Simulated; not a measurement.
# WSi2P4 monolayer in a perpendicular field, part 3 of 4

Wanted: the out-of-plane response of the WSi2P4 monolayer. A positive field points along +c.

Plane-wave DFT, PBEsol-D3(BJ), built-in PAW (the session's first sound run).

So far. Step 7 (Atoms held, field -0.2 V/Å): The dipole is -0.124 e·Å, and the gap 0.993 eV. Step 8 (Single point, field 0.35 V/Å): The dipole is 0.217 e·Å, and the gap 0.994 eV.

## Step 9: Response, atoms held

This step: plane-wave DFT, PBEsol-D3(BJ), built-in PAW; response to a field along the normal, atoms held.

The dipoles give the slope, and the difference of two potentials shows where the field is screened.

Numbers from this step:

```
equivalent conductor thickness p/(ε₀AE) : 11.29 Å
distance between the outer atoms        : 9.428 Å
```

Dipole of the cell against applied field:

```
applied field (V/Å)  dipole of the cell (e·Å)
             -0.200                    -0.124
             -0.100                   -0.0620
              0.000                   -2.4e-6
              0.100                    0.0620
              0.200                     0.124
              0.350                     0.217
```

Local field over the applied field, running mean. From the potentials at -0.1 and 0.1 V/Å; running mean over 2.5 Å. Table of local field over applied field by z:

z (Å), local field over applied field and a bar:
```
      4.5      0.999 ##############################
      5.0      0.995 ##############################
      5.5      0.986 ##############################
      6.0      0.962 #############################
      6.5      0.900 ###########################
      7.0      0.781 #######################
      7.5      0.612 ##################
      8.0      0.432 ############
      8.5      0.256 #######
      9.0      0.123 ###
      9.5      0.070 #
     10.0      0.067 #
     10.5      0.075 #
     11.0      0.090 ##
     11.5      0.089 ##
     12.0      0.070 #
     12.5      0.054 #
     13.0      0.043 
     13.5      0.033 
     14.0      0.034 
     14.5      0.045 
     15.0      0.055 #
     15.5      0.073 #
     16.0      0.091 ##
     16.5      0.088 ##
     17.0      0.073 #
     17.5      0.066 #
     18.0      0.073 #
     18.5      0.138 ###
     19.0      0.280 ########
     19.5      0.458 #############
     20.0      0.638 ###################
     20.5      0.801 ########################
     21.0      0.913 ###########################
     21.5      0.967 #############################
     22.0      0.988 ##############################
     22.5      0.996 ##############################
     23.0      0.999 ##############################
```

The induced electron density oscillates, so the rows of the table below give means over windows of 0.5 Å about each position, cut where the curve ends. Its maxima inside the range that stand out by 2 % of the span (Å: e/Å³ per V/Å): 8.00: 0.00368, 9.29: 8.0e-4, 11.00: 5.4e-4, 12.29: 7.9e-4, 14.57: 3.3e-4, 15.71: -1.8e-5, 17.29: 0.00152, 18.57: -4.6e-4. Its minima: 8.86: 4.6e-4, 10.14: -0.00152, 11.71: 1.8e-5, 12.86: -3.3e-4, 15.14: -7.9e-4, 16.43: -5.4e-4, 18.14: -8.0e-4, 19.43: -0.00368.

Electrons, planar mean, per unit field. Table of induced electron density by z; means over each step:

```csv
z (Å),induced electron density (e/Å³ per V/Å)
4.5,6.3e-6
5.0,2.0e-5
5.5,6.3e-5
6.0,1.9e-4
6.5,5.3e-4
7.0,0.00135
7.5,0.00274
8.0,0.00350
8.5,0.00180
9.0,5.8e-4
9.5,4.3e-4
10.0,-0.00112
10.5,-6.4e-4
11.0,4.4e-4
11.5,1.6e-4
12.0,4.8e-4
12.5,3.3e-4
13.0,-2.5e-4
13.5,-8.3e-5
14.0,1.0e-4
14.5,2.4e-4
15.0,-4.6e-4
15.5,-3.8e-4
16.0,-2.1e-4
16.5,-3.9e-4
17.0,8.6e-4
17.5,9.3e-4
18.0,-5.6e-4
18.5,-6.0e-4
19.0,-0.00214
19.5,-0.00352
20.0,-0.00253
20.5,-0.00119
21.0,-4.5e-4
21.5,-1.6e-4
22.0,-5.3e-5
22.5,-1.7e-5
23.0,-5.3e-6
```

The smaller of the gaps on the path and on the k-mesh, counted as 0 under 0.03 eV. The gap stays at 0.993 eV for applied field from -0.2 to 0.35 V/Å.

By hand: between -0.1 and 0.1 V/Å the dipole changes by 0.1240 e·Å, a slope of 0.6200 e·Å²/V. A perfect conductor of thickness t has p = ε₀AEt, so t = 180.95 × 0.6200 / 9.935 = 11.29 Å (e/ε₀ = 180.95 V·Å, A in Å²).

The induced dipole is that of a conductor 11.29 Å thick.

## Step 10: Relaxing in the field, field 0.1 V/Å

This step: plane-wave DFT, PBEsol-D3(BJ), built-in PAW.

Now the atoms may follow the field. A weak field makes forces of meV/Å to tens of meV/Å, so the force tolerance is set well below the usual one.

The input, input.yaml:

```yaml
crystal:
  lattice:
    - [3.3869458875, 0.0, 0.0]
    - [-1.6934729438, 2.9331811798, 0.0]
    - [0.0, 0.0, 27.427564628]
  atoms:
    - { symbol: P, position: [0.0, 0.0, 0.3281370447] }
    - { symbol: Si, position: [0.3333333333, 0.6666666667, 0.3664522142] }
    - { symbol: P, position: [0.3333333333, 0.6666666667, 0.44775443] }
    - { symbol: W, position: [0.0, 0.0, 0.5] }
    - { symbol: P, position: [0.3333333333, 0.6666666667, 0.55224557] }
    - { symbol: Si, position: [0.3333333333, 0.6666666667, 0.6335477858] }
    - { symbol: P, position: [0.0, 0.0, 0.6718629553] }
kpoints:
  mp_grid: { grid: [12, 12, 1] }
hamiltonian:
  xc: pbesol
  dispersion: d3bj
scf:
  occupations: { method: fermi_dirac, width: 0.02585 }
  convergence: { dr2_threshold: 1.0e-10 }
efield:
  axis: 3
  dipole_correction: true
  ramp_position: 0.97
  ramp_width: 0.06
  amplitude: 0.1
relax:
  f_tol: 0.001
  max_steps: 60
output:
  write_potential: true
  write_density: true
  volumetric_format: npy
```

The run is started by

```sh
> dft run input.yaml --threads 4 --pin off --max-ram 6144MiB --backend cpu --events-out ev --progress --plain --runs-dir out
```

Numbers of over 12 decimals in the logs are rounded to 6 here.

Output:

```text
[...]
Crystal: 7 atoms, lattice volume = 272.480 Å³
Basis set: ecut = 420 eV, 5347 PW (Γ), exchange–correlation on 48×48×384 points (8 copies of the dense FFT grid, shifted against one another)
Bands: 28, of which v1, the nominal top of the filled ones, is band 21 counted from 1 (20 counted from 0)
Symmetry: 6 space group operations
k-points: 19 of 144 (time reversal used)
[...]
SCF iter   1: F=—  HF=-14464.874140 eV  |F-HF|=—  |Δ(HF+E_count)|=         —  Δρ=3.33e-2  dr2=3.94e0  ethr=3.10e-3  p=0.065 e·Å  D=4.33e-2 V/Å  ΔV_dip=-1.19 eV  dr2_dipole=4.95e-4  V_vac-E_F(+/−)=7.39/6.07 eV  ⟨swp⟩=11.8  Hψ=3785  notcnv=0
[...]
SCF iter  19: F=-14463.756658 eV  HF=-14463.756658 eV  |F-HF|=4.37e-11  |Δ(HF+E_count)|=  1.82e-11  Δρ=3.34e-8  dr2=7.24e-12  ethr=1.00e-12  p=0.062 e·Å  D=4.12e-2 V/Å  ΔV_dip=-1.13 eV  dr2_dipole=9.73e-13  V_vac-E_F(+/−)=5.47/4.10 eV  ⟨swp⟩=7.9  Hψ=2914  notcnv=0
SCF 1 converged in 19 iterations: F = -14463.756658 eV  dr2 = 7.24e-12
[...]
relax step   1: F+E_penalty+E_count = -14463.75665840 eV  Δ(F+E_penalty+E_count) = +0.000e0 eV  max|allowed force component| = 2.352e-2 eV/Å  Δτ_max = 0.0000 Å  (19 SCF iters, accepted)
[...]
SCF iter  10: F=-14463.756674 eV  HF=-14463.756674 eV  |F-HF|=7.28e-12  |Δ(HF+E_count)|=  1.09e-11  Δρ=6.93e-8  dr2=8.27e-12  ethr=1.00e-12  p=0.062 e·Å  D=4.14e-2 V/Å  ΔV_dip=-1.14 eV  dr2_dipole=9.01e-14  V_vac-E_F(+/−)=5.47/4.10 eV  ⟨swp⟩=7.9  Hψ=2976  notcnv=0
SCF 2 converged in 10 iterations: F = -14463.756674 eV  dr2 = 8.27e-12
relax step   2: F+E_penalty+E_count = -14463.75667380 eV  Δ(F+E_penalty+E_count) = -1.539e-5 eV  max|allowed force component| = 1.119e-2 eV/Å  Δτ_max = 0.0012 Å  (10 SCF iters, accepted)
SCF iter   1: F=—  HF=-14463.756705 eV  |F-HF|=—  |Δ(HF+E_count)|=         —  Δρ=1.14e-5  dr2=1.56e-6  ethr=6.22e-8  p=0.062 e·Å  D=4.14e-2 V/Å  ΔV_dip=-1.14 eV  dr2_dipole=2.80e-7  V_vac-E_F(+/−)=5.47/4.10 eV  ⟨swp⟩=2.1  Hψ=1035  notcnv=0  defer=35
[...]
SCF iter   9: F=-14463.756676 eV  HF=-14463.756676 eV  |F-HF|=1.09e-11  |Δ(HF+E_count)|=  2.91e-11  Δρ=6.11e-8  dr2=1.16e-11  ethr=1.00e-12  p=0.062 e·Å  D=4.14e-2 V/Å  ΔV_dip=-1.14 eV  dr2_dipole=1.53e-12  V_vac-E_F(+/−)=5.47/4.10 eV  ⟨swp⟩=8.0  Hψ=3014  notcnv=0
SCF 3 converged in 9 iterations: F = -14463.756676 eV  dr2 = 1.16e-11
relax step   3: F+E_penalty+E_count = -14463.75667637 eV  Δ(F+E_penalty+E_count) = -2.573e-6 eV  max|allowed force component| = 1.156e-3 eV/Å  Δτ_max = 0.0003 Å  (9 SCF iters, accepted)
SCF iter   1: F=—  HF=-14463.756710 eV  |F-HF|=—  |Δ(HF+E_count)|=         —  Δρ=2.27e-6  dr2=2.49e-8  ethr=1.58e-9  p=0.062 e·Å  D=4.14e-2 V/Å  ΔV_dip=-1.14 eV  dr2_dipole=1.29e-9  V_vac-E_F(+/−)=5.47/4.10 eV  ⟨swp⟩=2.6  Hψ=1260  notcnv=0  defer=35
[...]
SCF iter   7: F=-14463.756676 eV  HF=-14463.756676 eV  |F-HF|=1.46e-11  |Δ(HF+E_count)|=  1.47e-10  Δρ=8.75e-8  dr2=1.35e-11  ethr=1.00e-12  p=0.062 e·Å  D=4.14e-2 V/Å  ΔV_dip=-1.14 eV  dr2_dipole=3.59e-13  V_vac-E_F(+/−)=5.47/4.10 eV  ⟨swp⟩=7.1  Hψ=3175  notcnv=0
SCF 4 converged in 7 iterations: F = -14463.756676 eV  dr2 = 1.35e-11
relax step   4: F+E_penalty+E_count = -14463.75667643 eV  Δ(F+E_penalty+E_count) = -6.554e-8 eV  max|allowed force component| = 7.041e-5 eV/Å  Δτ_max = 0.0000 Å  (7 SCF iters, accepted)
[...]
the band table was solved once a step of the walk had ended and its energy, with any forces and stress, was formed, with the checks that follow a solve (3519 applications of the Hamiltonian). They found nothing against the state; the energy, forces and stress were not computed again (output.eigenvalues in the input reference)
[...]
SCF converged after 7 iterations
Free energy (F): -14463.756676 eV
[...]
Internal energy: -14463.756676 eV  (E = F + TS)
E sigma→0 (E₀):  -14463.756676 eV
Fermi energy:    1.769260 eV
Dipole field:    D = 0.041413 V/Å  (p = 0.062361 e·Å, saw-weighted, corrected)
Work function:   not extracted (applied field tilts the vacuum); planar V_es + V_field profile in the machine report
[...]
--- Forces (eV/Å), atoms counted from 1 ---
  atom   1  P     -0.00000000    -0.00000000    -0.00002466
  atom   2  Si    -0.00000000     0.00000000     0.00006834
  atom   3  P     -0.00000000    -0.00000000    -0.00003394
  atom   4  W     -0.00000000    -0.00000000    -0.00003497
  atom   5  P      0.00000000    -0.00000000    -0.00002315
  atom   6  Si    -0.00000000     0.00000000     0.00007035
  atom   7  P     -0.00000000    -0.00000000    -0.00002237
  max |Σ_I F_I| component: 4.03e-7 eV/Å
--- Band table (eV; the first three rows and the last of 19) ---
  k-point 0: bands = [... 17 lower, 0.6214, 0.6986, 0.6986, 0.9001, 4.1319, 4.1319, 4.4165, 4.4165, ... 3 higher]
  k-point 1: bands = [... 17 lower, 0.3449, 0.4050, 0.4931, 0.9245, 3.8882, 4.0483, 4.3541, 4.4751, ... 3 higher]
  k-point 2: bands = [... 17 lower, -0.0597, 0.0452, 0.1670, 0.7598, 3.4311, 3.5392, 4.3282, 4.5874, ... 3 higher]
  k-point 18: bands = [... 17 lower, -1.6898, -0.4617, 0.2677, 1.2727, 2.2659, 2.6670, 2.9768, 3.6651, ... 3 higher]
--- Relaxed structure (4 steps of the walk, 4 accepted, 0 SCFs on fresh bases) ---
  F+E_penalty+E_count = -14463.75667643 eV   max|allowed force component| = 7.041e-5 eV/Å
  atoms:
    - { symbol: P, position: [1.0574836127214259e-17, -5.135468854467212e-17, 0.328130] }
    - { symbol: Si, position: [0.333333, 0.666667, 0.366468] }
    - { symbol: P, position: [0.333333, 0.666667, 0.447747] }
    - { symbol: W, position: [1.0579098146661313e-17, -5.1346164505778136e-17, 0.499968] }
    - { symbol: P, position: [0.333333, 0.666667, 0.552244] }
    - { symbol: Si, position: [0.333333, 0.666667, 0.633572] }
    - { symbol: P, position: [1.0572036785328497e-17, -5.136028722844356e-17, 0.671872] }
```

Elapsed: 46 s, on 4 threads of Arm Neoverse N1, shared host; peak memory 0.56 GiB.

Hardly anything moved in the relaxation; the energy changed by under 0.2 meV an atom.

Numbers from this step:

| Quantity | Value |
| --- | --- |
| gap on the k-mesh | 0.9932 eV |
| dipole along the normal | 0.06236 e·Å |

The relaxation took 4 steps and lowered the energy by 1.8e-5 eV; the largest force on the free atoms ends at 7.0e-5 eV/Å.

The dipole is 0.0624 e·Å, and the gap on the mesh 0.993 eV.

## Step 11: Field on, atoms free, field -0.1 V/Å

The opposite sign, again from the field-free geometry; the difference of the two cancels what relaxes without a field.

Edit input.yaml of step 10 so:

```diff
@@ -26,3 +26,3 @@
   ramp_width: 0.06
-  amplitude: 0.1
+  amplitude: -0.1
 relax:
```

Output:

```text
[...]
Crystal: 7 atoms, lattice volume = 272.480 Å³
Basis set: ecut = 420 eV, 5347 PW (Γ), exchange–correlation on 48×48×384 points (8 copies of the dense FFT grid, shifted against one another)
Bands: 28, of which v1, the nominal top of the filled ones, is band 21 counted from 1 (20 counted from 0)
Symmetry: 6 space group operations
k-points: 19 of 144 (time reversal used)
[...]
- { symbol: Si, position: [0.333333, 0.666667, 0.366428] }
    - { symbol: P, position: [0.333333, 0.666667, 0.447756] }
    - { symbol: W, position: [1.0568007093217914e-17, -5.13683466126646e-17, 0.500032] }
    - { symbol: P, position: [0.333333, 0.666667, 0.552253] }
    - { symbol: Si, position: [0.333333, 0.666667, 0.633532] }
    - { symbol: P, position: [1.0572269226288647e-17, -5.1359822346523264e-17, 0.671870] }
[key lines of the parts left out:]
SCF converged after 7 iterations
Free energy (F): -14463.756676 eV
Fermi energy:    1.769259 eV
Dipole field:    D = -0.041413 V/Å  (p = -0.062361 e·Å, saw-weighted, corrected)
```

Wall time 45 s (4 threads); peak memory 0.57 GiB; 1.8 min of CPU time.

No atom moved by 0.005 Å in the relaxation.

This step gave:

```
dipole along the normal : -0.06236 e·Å
```

The relaxation took 4 steps and lowered the energy by 1.8e-5 eV; the largest force on the free atoms ends at 7.0e-5 eV/Å.

The dipole is -0.0624 e·Å, and the gap on the mesh 0.993 eV.

## Step 12: Response, atoms relaxed

This step: plane-wave DFT, PBEsol-D3(BJ), built-in PAW; response to a field along the normal, atoms relaxed.

The same analysis on the two relaxed runs holds the ionic part too; their mesh is coarser, so small differences from the held value can come from that.

This step gave:

```
equivalent conductor thickness p/(ε₀AE) : 11.36 Å
```

The dipole of the cell by applied field:

```
applied field (V/Å)  dipole of the cell (e·Å)
            -0.1000                   -0.0624
             0.1000                    0.0624
```

Local field over the applied field, running mean. From the potentials at -0.1 and 0.1 V/Å; running mean over 2.5 Å. The local field over applied field by z:

z (Å), local field over applied field and a bar:
```
        4      1.000 ##############################
        5      0.996 ##############################
        6      0.962 #############################
        7      0.785 #######################
        8      0.459 #############
        9      0.104 ##
       10      0.039 
       11      0.040 
       12      0.029 
       13      0.118 ###
       14      0.076 #
       15      0.055 #
       16      0.062 #
       17      0.030 
       18      0.031 
       19      0.314 #########
       20      0.646 ###################
       21      0.914 ###########################
       22      0.989 ##############################
       23      0.999 ##############################
```

Electrons, planar mean, per unit field. Induced electron density against z:

```csv
z (Å),induced electron density (e/Å³ per V/Å)
4.0,1.6e-6
4.5,5.9e-6
5.0,1.9e-5
5.5,5.9e-5
6.0,1.7e-4
6.5,5.0e-4
7.0,0.00129
7.5,0.00271
8.0,0.00353
8.5,0.00137
9.0,-5.1e-4
9.5,-5.2e-5
10.0,-8.4e-4
10.5,-2.9e-4
11.0,0.00163
11.5,0.00114
12.0,0.00135
12.5,0.00251
13.0,0.00920
13.5,0.00530
14.0,-0.00764
14.5,-0.00738
15.0,-0.00240
15.5,-0.00115
16.0,-0.00126
16.5,-0.00151
17.0,6.3e-4
17.5,6.5e-4
18.0,9.9e-5
18.5,4.2e-4
19.0,-0.00183
19.5,-0.00352
20.0,-0.00249
20.5,-0.00114
21.0,-4.3e-4
21.5,-1.5e-4
22.0,-5.0e-5
22.5,-1.6e-5
23.0,-5.1e-6
```

The induced dipole is that of a conductor 11.36 Å thick.

## Step 13: A changed input: efield.amplitude = -0.3

This step: plane-wave DFT, PBEsol-D3(BJ), built-in PAW.

A run with a changed input: it repeats the earlier run at 0.1 V/Å with efield.amplitude from 0.1 to -0.3.

Edit input.yaml of step 11 so:

```diff
@@ -14,3 +14,6 @@
 kpoints:
-  mp_grid: { grid: [12, 12, 1] }
+  mp_grid: { grid: [18, 18, 1] }
+  band_path:
+    path: [[0, 0, 0], [0.5, 0, 0], [0.33333333, 0.33333333, 0], [0, 0, 0]]
+    npoints: 16
 hamiltonian:
@@ -26,6 +29,3 @@
   ramp_width: 0.06
-  amplitude: -0.1
-relax:
-  f_tol: 0.001
-  max_steps: 60
+  amplitude: -0.3
 output:
```

Output:

```text
[...]
Crystal: 7 atoms, lattice volume = 272.480 Å³
Basis set: ecut = 420 eV, 5347 PW (Γ)
Bands: 28, of which v1, the nominal top of the filled ones, is band 21 counted from 1 (20 counted from 0)
Symmetry: 6 space group operations
k-points: 37 of 324 (time reversal used)
[...]
SCF iter   1: F=—  HF=-14464.900742 eV  |F-HF|=—  |Δ(HF+E_count)|=         —  Δρ=3.33e-2  dr2=3.95e0  ethr=3.10e-3  p=-0.197 e·Å  D=-1.31e-1 V/Å  ΔV_dip=3.58 eV  dr2_dipole=4.79e-3  V_vac-E_F(+/−)=4.75/8.69 eV  ⟨swp⟩=11.6  Hψ=7335  notcnv=0
[...]
SCF iter  18: F=-14463.781820 eV  HF=-14463.781820 eV  |F-HF|=3.82e-11  |Δ(HF+E_count)|=  9.09e-12  Δρ=4.49e-8  dr2=5.27e-12  ethr=1.00e-12  p=-0.186 e·Å  D=-1.24e-1 V/Å  ΔV_dip=3.39 eV  dr2_dipole=6.48e-13  V_vac-E_F(+/−)=2.70/6.83 eV  ⟨swp⟩=1.2  Hψ=2446  notcnv=0
SCF 1 converged in 18 iterations: F = -14463.781820 eV  dr2 = 5.27e-12
[...]
SCF converged after 18 iterations
Free energy (F): -14463.781820 eV
[...]
Internal energy: -14463.781820 eV  (E = F + TS)
E sigma→0 (E₀):  -14463.781820 eV
Fermi energy:    1.765183 eV
Dipole field:    D = -0.123556 V/Å  (p = -0.186053 e·Å, saw-weighted, corrected)
Work function:   not extracted (applied field tilts the vacuum); planar V_es + V_field profile in the machine report
[...]
--- Band table (eV; the first three rows and the last of 37) ---
  k-point 0: bands = [... 17 lower, 0.5712, 0.7423, 0.7423, 0.9001, 4.1224, 4.1224, 4.4182, 4.4182, ... 3 higher]
  k-point 1: bands = [... 17 lower, 0.4661, 0.4717, 0.6441, 0.9324, 3.9990, 4.2265, 4.2384, 4.4585, ... 3 higher]
  k-point 2: bands = [... 17 lower, 0.2188, 0.2902, 0.3947, 0.8962, 3.7226, 3.8589, 4.4381, 4.5157, ... 3 higher]
  k-point 36: bands = [... 17 lower, -1.6951, -0.4702, 0.2727, 1.2689, 2.2625, 2.6611, 2.9718, 3.6647, ... 3 higher]
```

Wall time 44 s (4 threads); peak memory 0.7 GiB.

Numbers from this step:

```
gap on the k-mesh                  : 0.9936 eV
dipole along the normal            : -0.1861 e·Å
gap along the path                 : 0.9936 eV
smallest direct gap along the path : 0.9936 eV
gap, the smaller of path and mesh  : 0.9936 eV
```

Electronic bands along the path, in eV, zero at the Fermi level of the run, which the smearing sets inside the gap:

```csv
point,band 18,band 19,band 20,band 21,band 22,band 23,band 24,band 25
Γ,-1.19,-1.02,-1.02,-0.87,2.36,2.36,2.65,2.65
halfway,-2.23,-2.11,-1.94,-1.40,1.25,1.56,2.13,2.22
M,-2.59,-2.32,-2.03,-1.16,0.84,1.06,1.56,1.69
halfway,-2.99,-2.38,-1.84,-1.02,0.96,1.38,1.51,2.48
K,-3.46,-2.24,-1.49,-0.50,0.50,0.90,1.21,1.90
halfway,-2.46,-2.37,-1.87,-1.44,1.40,1.77,2.00,3.05
Γ,-1.19,-1.02,-1.02,-0.87,2.36,2.36,2.65,2.65
```

```csv
quantity,this run,earlier run,difference
dipole along the normal (e·Å),-0.1861,0.06200,-0.25
gap along the path (eV),0.9936,0.9932,4.1e-4
smallest direct gap along the path (eV),0.9936,0.9932,4.1e-4
gap on the k-mesh (eV),0.9936,0.9932,4.2e-4
```

The applied field differs, and the slope found earlier predicts a dipole of -0.186 e·Å; this run gives -0.186 e·Å, in line with it.

(Continued in part 4 of 4.)

[Logs are printed without paths, hosts, clocks, repeated set-up lines and the standing remarks that a program may print on its own settings, such as how far it seeks lower states.]

[Hosts, paths, dates, database ids (printed as entryN), source tags and the programs' standing remarks are cut or masked in the printed files.]

[Maps of the electrostatic potential energy from the program leave out the sawtooth potential of an applied field or a dipole correction, so their vacuum need not be flat; planar profiles and work functions include it.]
